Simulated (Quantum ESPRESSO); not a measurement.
# Calculated records

```cif
data_alsi3
_symmetry_space_group_name_H-M 'Pm-3m'
_symmetry_Int_Tables_number 221
_cell_length_a 3.8493
_cell_length_b 3.8493
_cell_length_c 3.8493
_cell_angle_alpha 90.000
_cell_angle_beta 90.000
_cell_angle_gamma 90.000
_cell_volume 57.04
loop_
_atom_site_label
_atom_site_type_symbol
_atom_site_symmetry_multiplicity
_atom_site_Wyckoff_symbol
_atom_site_fract_x
_atom_site_fract_y
_atom_site_fract_z
_atom_site_occupancy
Al1 Al 1 a 0.00000 0.00000 0.00000 1
Si1 Si 3 c 0.00000 0.50000 0.50000 1
_calc_subject 'AlSi3 (Pm-3m): from the cell to the phonon bands'
_calc_method 'DFT LDA, scalar-relativistic, plane waves, PseudoDojo norm-conserving pseudopotentials'
_calc_program 'Quantum ESPRESSO 7.5'
_calc_settings_of_one_run 'cutoff 32 Ry, 8×8×8 k-mesh, Marzari-Vanderbilt occupations, smearing width 0.02 Ry, response threshold 1.00e-18, 2×2×2 q-mesh'
_calc_notes 'The structure was built from a prototype and need not be the compound’s stable phase. The most unstable solved mode lies at q = (-0.5, -0.5, -0.5), on the zone boundary, so the distortion that it points to doubles the cell. These are harmonic frequencies at zero temperature: anharmonic shifts and linewidths and thermal expansion are left out. In a metal the frequencies hang on the k mesh and the smearing, most of all near Kohn anomalies. The runs are without spin polarisation, although the cell has an odd electron count or an open d or f shell, so a magnetic state was not tested. The relaxation ran at 32 Ry, under the 44 Ry recommended for these files; the stress of so short a basis can leave the cell about one per cent too small. The q mesh stands for a supercell only 7.7 Å across, so branches between the solved wavevectors are rough.'
_calc_space_group_after_relaxation 'Pm-3m'
_calc_volume_per_atom '14.3 Å³'
_calc_highest_optical_zone_centre_mode_no_lo_to_term '301.3 cm⁻¹'
_calc_lowest_optical_zone_centre_mode '-48.9 cm⁻¹'
_calc_q_mesh '2×2×2'
_calc_lowest_mode_on_the_q_mesh_acoustic_ones_at_the_zone_centre_apart '-86.3 cm⁻¹'
_calc_imaginary_modes_on_the_q_mesh 'yes'
```

Measured cost of this study's runs, whether or not they are used above (LDA, AlSi3, 4 atoms, cutoff 32 Ry), on shared hosts:

| program | run | k-mesh | q-mesh | hardware | runs | wall time |
| --- | --- | --- | --- | --- | --- | --- |
| Quantum ESPRESSO's pw.x | SCF | 6×6×6 | – | 4 MPI ranks of Arm Neoverse V1 | 1 | 1.7 s |
| Quantum ESPRESSO's pw.x | cell relaxation | 8×8×8 | – | 4 MPI ranks of Arm Neoverse V1 | 1 | 13 s |
| Quantum ESPRESSO's pw.x | SCF | 8×8×8 | – | 4 MPI ranks of Arm Neoverse V1 | 1 | 3.4 s |
| Quantum ESPRESSO's ph.x | phonons by linear response | 8×8×8 | 2×2×2 | 4 MPI ranks of Arm Neoverse V1 | 1 | 5.3 min |
| Quantum ESPRESSO's q2r.x | real-space force constants | 8×8×8 | 2×2×2 | 1 thread of Arm Neoverse V1 | 1 | 0.46 s |
| Quantum ESPRESSO's matdyn.x | phonon dispersion | 8×8×8 | 2×2×2 | 1 thread of Arm Neoverse V1 | 3 | 0.46 to 0.47 s each |
| Quantum ESPRESSO's matdyn.x | phonon density of states | 8×8×8 | 2×2×2 | 1 thread of Arm Neoverse V1 | 1 | 7.3 s |
| Quantum ESPRESSO's dynmat.x | zone-centre modes, IR and Raman | 8×8×8 | – | 1 thread of Arm Neoverse V1 | 2 | 0.45 s each |
| Quantum ESPRESSO's dynmat.x | zone-centre modes, IR and Raman (altered settings) | 8×8×8 | – | 1 thread of Arm Neoverse V1 | 1 | 0.45 s |

Each time is that of one step. Some steps read the files of earlier runs, which need not all be listed here.

[Host names and launcher messages were left out of these logs when they were recorded.]

[Logs are printed without paths, hosts, clocks, repeated set-up lines and the standing remarks that a program may print on its own settings, such as how far it seeks lower states.]

[Hosts, paths, dates, database ids (printed as entryN), source tags and the programs' standing remarks are cut or masked in the printed files.]
